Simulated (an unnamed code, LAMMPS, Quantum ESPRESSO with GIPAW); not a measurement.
# Si15F4O28: from melt to NMR spectrum, part 3 of 3

LAMMPS, the unnamed code and Quantum ESPRESSO with GIPAW; PBE.

So far. Step 3 (Field gradients): ELF in the ab plane at fractional z = 0.729, with atoms of Si and F and O within 0.2 Å of it. It is the smooth field of the valence electrons, not physical close to the nuclei.

## (5) Magnetic response

Level of this step: DFT, PBE, plane-wave PAW (pslibrary 1.0.0 recipes), scalar-relativistic, GIPAW shieldings (Quantum ESPRESSO with GIPAW).

A weak, long-wave magnetic field induces currents, and the field that they make at each nucleus is its shielding.

File nmr.in:

```
&inputgipaw
  job = 'nmr'
  prefix = 'x'
  tmp_dir = './tmp/'
  restart_mode = 'from_scratch'
  verbosity = 'low'
  q_gipaw = 0.01
  spline_ps = .true.
  conv_threshold = 1.0d-12
  use_nmr_macroscopic_shape = .false.
  pawproj(1) = .true.
  pawproj(2) = .true.
  pawproj(3) = .true.
/
```

Run with:

```console
mpirun -np 4 gipaw.x -in nmr.in > nmr.out
```

The program printed:

```text
[banner, memory and clock lines left out]
[a note of our patched build left out]

     Parallelizing q-star over 1 images

     IMPORTANT: XC functional enforced from input :
     Exchange-correlation= PBE
                           (   1   4   3   4   0   0   0)
     Any further DFT definition will be discarded
     Please, verify this is what you really want

     Check: negative core charge=   -0.000003
[...]
alpha_pv=     45.9030 eV

     spline_ps is .false., expect some extrapolation errors

     q-space interpolation up to    60.00 Rydberg

     GIPAW job: nmr
     NMR macroscopic correction: no
[...]
Computing the magnetic susceptibility     isolve=0    ethr=  0.1000E-11
     Starting from scratch
     k-point #    1 of     1      pool #  1

     End of magnetic susceptibility calculation

     f-sum rule (1st term):
          -237.8280          0.0379          0.0313
             0.0385       -237.7704          0.0713
             0.0305          0.0691       -237.7733

     f-sum rule (2nd term):
            -6.3028          0.0017          0.0148
             0.0018         -6.3322         -0.0045
             0.0145         -0.0043         -6.3398

     f-sum rule (should be  -244.1456):
          -244.1308          0.0396          0.0460
             0.0404       -244.1026          0.0668
             0.0450          0.0648       -244.1131

[... susceptibilities left out ...]
     Contributions to the NMR chemical shifts: -------------------------------

     Macroscopic shape contribution in ppm:                    0.00
             0.0000          0.0000          0.0000
             0.0000          0.0000          0.0000
             0.0000          0.0000          0.0000

     Core contribution in ppm:

     Atom  1  Si  pos: (  0.772052  0.244021  0.866959)  core sigma:         837.79
     Atom  2  Si  pos: (  0.287660  0.381752  0.311327)  core sigma:         837.79
     Atom  3  Si  pos: (  0.885353 -0.004573  0.074055)  core sigma:         837.79
     Atom  4  Si  pos: (  0.100425  0.827204  0.125313)  core sigma:         837.79
     Atom  5  Si  pos: (  0.273594  0.929547  0.793163)  core sigma:         837.79
[...]
Atom 15  Si  pos: ( -0.025333  0.907265  0.666646)  core sigma:         837.79
     Atom 16  F   pos: (  0.708598  0.776958  0.337710)  core sigma:         306.42
     Atom 17  F   pos: (  0.484010  0.792726  0.154892)  core sigma:         306.42
     Atom 18  F   pos: (  0.651457  0.044319  0.500605)  core sigma:         306.42
     Atom 19  F   pos: (  0.654009  0.738441  0.630016)  core sigma:         306.42
     Atom 20  O   pos: (  0.359711  0.312563  0.790724)  core sigma:         271.07
     Atom 21  O   pos: (  0.371099  0.292347  0.178303)  core sigma:         271.07
     Atom 22  O   pos: ( -0.027654  0.728505  0.661131)  core sigma:         271.07
     Atom 23  O   pos: (  0.441446  0.558187  0.663459)  core sigma:         271.07
     Atom 24  O   pos: (  0.874512  0.914400  0.804441)  core sigma:         271.07
[...]
Atom 47  O   pos: (  0.792419  0.188466  0.698447)  core sigma:         271.07

     Bare contribution in ppm:

     Atom  1  Si  pos: (  0.772052  0.244021  0.866959)  bare sigma:         -25.17
[...]
Atom  2  Si  pos: (  0.287660  0.381752  0.311327)  bare sigma:         -25.04
[...]
Atom  3  Si  pos: (  0.885353 -0.004573  0.074055)  bare sigma:         -26.12
[...]
Atom  4  Si  pos: (  0.100425  0.827204  0.125313)  bare sigma:         -25.59
[...]
Atom  5  Si  pos: (  0.273594  0.929547  0.793163)  bare sigma:         -25.44
[...]
Atom 15  Si  pos: ( -0.025333  0.907265  0.666646)  bare sigma:         -25.58
[...]
Atom 16  F   pos: (  0.708598  0.776958  0.337710)  bare sigma:          90.32
[...]
Atom 23  O   pos: (  0.441446  0.558187  0.663459)  Total sigma:         208.95
[...]
O      23    anisotropy:     80.16    eta:    0.1741
[...]
Atom 24  O   pos: (  0.874512  0.914400  0.804441)  Total sigma:         193.22
[...]
O      24    anisotropy:     68.22    eta:    0.1822
[...]
Atom 25  O   pos: (  0.410736  0.848207  0.716797)  Total sigma:         219.32
[...]
O      25    anisotropy:     85.41    eta:    0.1465
[...]
Atom 26  O   pos: (  0.433573  0.756751  0.445429)  Total sigma:         204.85
[...]
O      26    anisotropy:     55.87    eta:    0.5685
[...]
Atom 27  O   pos: (  0.841260  0.409528  0.876065)  Total sigma:         207.19
[...]
O      27    anisotropy:     56.66    eta:    0.4629
[...]
Atom 28  O   pos: (  0.938670  0.457320  0.509214)  Total sigma:         201.94
[...]
O      28    anisotropy:     69.87    eta:    0.1170
[...]
Atom 29  O   pos: (  0.167264  0.657685  0.476013)  Total sigma:         185.56
[...]
O      29    anisotropy:     71.23    eta:    0.2974
[...]
Atom 30  O   pos: (  0.876104  0.172091  0.058338)  Total sigma:         200.72
[...]
O      30    anisotropy:     53.68    eta:    0.3718
[...]
Atom 31  O   pos: (  0.195503  0.811502  0.900821)  Total sigma:         197.13
[...]
O      31    anisotropy:     75.00    eta:    0.1116
[...]
Atom 32  O   pos: (  0.606418  0.263405  0.000951)  Total sigma:         213.47
[...]
O      32    anisotropy:    103.22    eta:    0.1153
[...]
Atom 33  O   pos: ( -0.002948  0.972435  0.149115)  Total sigma:         198.04
[...]
O      33    anisotropy:     64.48    eta:    0.3752
[...]
Atom 34  O   pos: (  0.731408 -0.062566  0.142766)  Total sigma:         212.19
[...]
O      34    anisotropy:     71.42    eta:    0.3556
[...]
Atom 35  O   pos: (  0.849978  0.441953  0.240516)  Total sigma:         204.14
[...]
O      35    anisotropy:     76.19    eta:    0.1992
[...]
Atom 36  O   pos: (  1.005992  0.650663  0.105700)  Total sigma:         211.24
[...]
O      36    anisotropy:     81.67    eta:    0.1608
[...]
Atom 37  O   pos: (  0.325465  0.551420  0.266447)  Total sigma:         194.57
[...]
O      37    anisotropy:     71.15    eta:    0.2960
[...]
Atom 38  O   pos: (  0.142599  0.972889  0.677254)  Total sigma:         197.08
[...]
O      38    anisotropy:     69.61    eta:    0.3270
[...]
Atom 39  O   pos: (  0.363309  0.054192  0.908343)  Total sigma:         217.18
[...]
O      39    anisotropy:     92.97    eta:    0.0541
[...]
Atom 40  O   pos: (  0.718190  0.655060  0.084756)  Total sigma:         210.85
[...]
O      40    anisotropy:     78.18    eta:    0.2652
[...]
Atom 41  O   pos: (  0.919890 -0.041782  0.557463)  Total sigma:         212.59
[...]
O      41    anisotropy:     71.02    eta:    0.1772
[...]
Atom 42  O   pos: (  0.110936  0.349429  0.305682)  Total sigma:         203.45
[...]
O      42    anisotropy:     87.05    eta:    0.1482
[...]
Atom 43  O   pos: (  0.333471  0.353703  0.487122)  Total sigma:         200.04
[...]
O      43    anisotropy:     80.59    eta:    0.4049
[...]
Atom 44  O   pos: (  0.158940  0.486122  0.697926)  Total sigma:         193.29
[...]
O      44    anisotropy:     62.34    eta:    0.4734
[...]
Atom 45  O   pos: (  0.867848  0.201041  0.410360)  Total sigma:         218.26
[...]
O      45    anisotropy:     76.51    eta:    0.1329
[...]
Atom 46  O   pos: (  0.212526  0.827763  0.262178)  Total sigma:         208.00
[...]
O      46    anisotropy:     73.50    eta:    0.1613
[...]
Atom 47  O   pos: (  0.792419  0.188466  0.698447)  Total sigma:         218.61
[...]
O      47    anisotropy:     86.08    eta:    0.0178
[...]
```

This build of gipaw.x prints that it isn't audited and that its numbers are no references by themselves.

The f-sum rule, a check on cutoff and mesh, is missed by at most 0.043 electrons on its diagonal, or 9.1e-4 an atom. Its off-diagonal terms don't vanish on a single k-point.

## (6) NMR parameters atom by atom

A spectrum shows classes of sites and no single atoms, so each atom is labelled by its neighbours.

To turn shieldings into shifts, lines fitted to measured solids are used. 17O: δ = (263.5 − σ) / 1.182, zero at liquid water, fitted to 7 measured sites in Al2O3, Li2SO4·H2O, MgO, Na2Si2O5 and SiO2, with a scatter of 5.0 ppm (standard error over the points kept). Those crystals were relaxed in atoms and cell by the unnamed code on the PAW set used for this model (soft_1). The σ that goes into the line is σ_iso plus the shape term of a spherical sample, 6.6 ppm here. No line is used for 19F: its fit to 4 measured sites scatters by 11 ppm, over our bar.

The shieldings hold no macroscopic shape term. Neighbours count within bond cut-offs, each next neighbour once, also across a shared edge; Qn counts bridges to any network cation, and angles are those at anions between two network cations; modifiers count anions within a fixed reach (Li 2.6, Na and Ca 3.0, Sr 3.2, Ba 3.4, K 3.45 Å to O), and bonds to H stay out of an anion's mean; (×n) marks like atoms. Qn is a tetrahedron with n bridging anions; a number in brackets is a coordination number. C_Q is for 17O.

```
atom       surroundings          further  mean bond (Å)  bridge angle (°)  σ_iso (ppm)  span (ppm)  δ_iso (ppm)  C_Q (MHz)   η_Q
 Si1                 Q4    O4; next 4 Si          1.640               148        436.8        19.3            -          -     -
 Si2                 Q4    O4; next 4 Si          1.653               146        435.5        21.8            -          -     -
 Si3                 Q4    O4; next 4 Si          1.623               135        422.9        38.1            -          -     -
 Si4                 Q4    O4; next 4 Si          1.630               141        430.5        22.4            -          -     -
 Si5                 Q4    O4; next 4 Si          1.626               146        435.4        25.5            -          -     -
 Si6                 Q2  F2O2; next 2 Si          1.598               134        421.0        17.5            -          -     -
 Si7                 Q3   FO3; next 3 Si          1.612               143        430.9        15.4            -          -     -
 Si8                 Q4    O4; next 4 Si          1.643               163        453.1        18.1            -          -     -
 Si9                 Q4    O4; next 4 Si          1.634               142        430.7        15.7            -          -     -
Si10                 Q4    O4; next 4 Si          1.619               143        429.3        64.3            -          -     -
Si11                 Q4    O4; next 4 Si          1.632               144        434.7        26.9            -          -     -
Si12                 Q4    O4; next 4 Si          1.648               147        436.7        21.0            -          -     -
Si13                 Q4    O4; next 4 Si          1.619               140        427.0        66.0            -          -     -
Si14                 Q3   FO3; next 3 Si          1.621               150        434.2        21.6            -          -     -
Si15                 Q4    O4; next 4 Si          1.634               139        428.2        27.3            -          -     -
 F16  non-bridging Si-F                -          1.584                 -        281.8           -            -          -     -
 F17  non-bridging Si-F                -          1.584                 -        289.5           -            -          -     -
 F18  non-bridging Si-F                -          1.593                 -        300.3           -            -          -     -
 F19  non-bridging Si-F                -          1.582                 -        301.3           -            -          -     -
 O20   bridging Si-O-Si                -          1.635               169        217.3           -         33.5      -7.48  0.10
 O21   bridging Si-O-Si                -          1.655               160        223.4           -         28.3      -7.88  0.20
 O22   bridging Si-O-Si                -          1.626               143        208.3           -         41.1      -6.55  0.05
 O23   bridging Si-O-Si                -          1.629               147        209.0           -         40.5      -6.34  0.21
 O24   bridging Si-O-Si                -          1.613               150        193.2           -         53.8      -5.89  0.24
 O25   bridging Si-O-Si                -          1.615               153        219.3           -         31.8      -6.36  0.15
 O26   bridging Si-O-Si                -          1.626               129        204.9           -         44.0      -5.79  0.35
 O27   bridging Si-O-Si                -          1.639               129        207.2           -         42.0      -6.07  0.38
 O28   bridging Si-O-Si                -          1.622               133        201.9           -         46.5      -5.58  0.47
 O29   bridging Si-O-Si                -          1.606               171        185.6           -         60.3      -5.87  0.10
 O30   bridging Si-O-Si                -          1.635               130        200.7           -         47.5      -5.80  0.47
 O31   bridging Si-O-Si                -          1.620               143        197.1           -         50.5      -5.89  0.33
 O32   bridging Si-O-Si                -          1.640               165        213.5           -         36.7      -7.33  0.12
 O33   bridging Si-O-Si                -          1.638               130        198.0           -         49.8      -5.72  0.29
 O34   bridging Si-O-Si                -          1.621               132        212.2           -         37.8      -5.46  0.39
 O35   bridging Si-O-Si                -          1.629               145        204.1           -         44.6      -6.33  0.29
 O36   bridging Si-O-Si                -          1.641               157        211.2           -         38.6      -6.91  0.04
 O37   bridging Si-O-Si                -          1.635               128        194.6           -         52.7      -5.54  0.25
 O38   bridging Si-O-Si                -          1.648               129        197.1           -         50.6      -5.81  0.14
 O39   bridging Si-O-Si                -          1.624               158        217.2           -         33.6      -6.86  0.04
 O40   bridging Si-O-Si                -          1.623               136        210.9           -         38.9      -5.69  0.24
 O41   bridging Si-O-Si                -          1.633               136        212.6           -         37.5      -6.41  0.28
 O42   bridging Si-O-Si                -          1.641               150        203.5           -         45.2      -6.77  0.17
 O43   bridging Si-O-Si                -          1.679               144        200.0           -         48.1      -7.55  0.25
 O44   bridging Si-O-Si                -          1.644               126        193.3           -         53.8      -5.83  0.35
 O45   bridging Si-O-Si                -          1.628               146        218.3           -         32.7      -6.57  0.16
 O46   bridging Si-O-Si                -          1.615               134        208.0           -         41.3      -5.70  0.56
 O47   bridging Si-O-Si                -          1.631               168        218.6           -         32.4      -7.11  0.03
```

Gathered by surroundings (P_Q = |C_Q| (1 + η²/3)^½):

```
nucleus       surroundings  atoms  scale  mean (ppm)     range (ppm)  mean P_Q (MHz)
   29Si                 Q2      1  σ_iso       421.0               -               -
   29Si                 Q3      2  σ_iso       432.6  430.9 to 434.2               -
   29Si                 Q4     12  σ_iso       433.4  422.9 to 453.1               -
    19F  non-bridging Si-F      4  σ_iso       293.2  281.8 to 301.3               -
    17O   bridging Si-O-Si     28  δ_iso        42.6    28.3 to 60.3            6.40
```

Simulated spectrum: 17O fast MAS, 20 T (115.5 MHz), central transition to second order, lines broadened by 8 ppm; rigid lattice, with dipolar and J couplings and satellite transitions left out.

δ (ppm), intensity and a bar:
```
     91.8       0.00 
     86.9       0.00 
     82.1       0.00 
     77.2       0.00 
     72.3       0.00 
     67.5       0.01 
     62.6       0.01 
     57.8       0.04 #
     52.9       0.12 ####
     48.0       0.27 ########
     43.2       0.48 ##############
     38.3       0.68 ####################
     33.5       0.90 ###########################
     28.6       1.00 ##############################
     27.8       1.00 ##############################
     23.7       0.96 #############################
     18.9       0.81 ########################
     14.0       0.64 ###################
      9.2       0.48 ##############
      4.3       0.36 ###########
     -0.6       0.25 #######
     -5.4       0.15 ####
    -10.3       0.09 ###
    -15.2       0.06 ##
    -20.0       0.03 #
    -24.9       0.02 
    -29.7       0.01 
    -34.6       0.01 
    -39.5       0.00 
    -44.3       0.00 
    -49.2       0.00 
    -54.0       0.00 
    -58.9       0.00 
    -63.8       0.00 
    -68.6       0.00 
    -73.5       0.00 
    -77.9       0.00
```

Well-separated maxima, weaker and overlapping ones left out (ppm: height): 27.8: 1.00.

## (7) Summary of results

```json
{
 "non-bridging anions per network cation": "0.27",
 "29Si in Q2": "1 atom, mean σ_iso 421.0 ppm",
 "29Si in Q3": "2 atoms, mean σ_iso 432.6 ppm",
 "29Si in Q4": "12 atoms, mean σ_iso 433.4 ppm",
 "19F, non-bridging Si-F": "4 atoms, mean σ_iso 293.2 ppm",
 "17O, bridging Si-O-Si": "28 atoms, mean δ_iso 42.6 ppm, mean P_Q 6.40 MHz"
}
```

What this shows: The 47 atoms fall into 5 classes of surroundings; 29Si covers σ_iso 421.0 to 453.1 ppm over Q2, Q3 and Q4. The mean 29Si shift (read from the shieldings) (their first shells also differ in F and O) doesn't fall clearly at every step from Q2 to Q4 here (-11.6 and -0.9 ppm per bridge), as the usual order would have it. Over the 12 sites of class Q4, σ_iso rises with the mean bridging angle, by 1.1 ppm for each degree (correlation +0.98). The cell grew by 12.0 % in volume. A cell this small, quenched at 10 K/ps, samples local units but gives no reliable shares of them. In tests on four oxide crystals this set-up gave field gradients 4 to 9 % above those of a second PAW code at oxygen, and 6 % below at Al in corundum. The response used a single k-point, (¼, ¼, ¼). In tests on three oxide cells of about 25 atoms that left errors of 1 to 3.5 ppm on Si and Al, under 1 ppm on B, Li and H and 5 to 12 ppm on O (r.m.s., against a shifted 2×2×2 mesh); other nuclei were not tested. Spans missed by up to 10 ppm on Si and Al and by tens of ppm on O, so none are given for anions.

[Banner, clock, file and message-heading lines were taken out of the pw.x and gipaw.x logs.]

[Logs are printed without paths, hosts, clocks, repeated set-up lines and the standing remarks that a program may print on its own settings, such as how far it seeks lower states.]

[Hosts, paths, dates, database ids (printed as entryN), source tags and the programs' standing remarks are cut or masked in the printed files.]

[Where a shifted k mesh is named, it is that of the shielding runs; field gradients and relaxations by the unnamed code can have run on the unshifted mesh.]

[This study's Quantum ESPRESSO runs used a patched development version (8.0dev).]
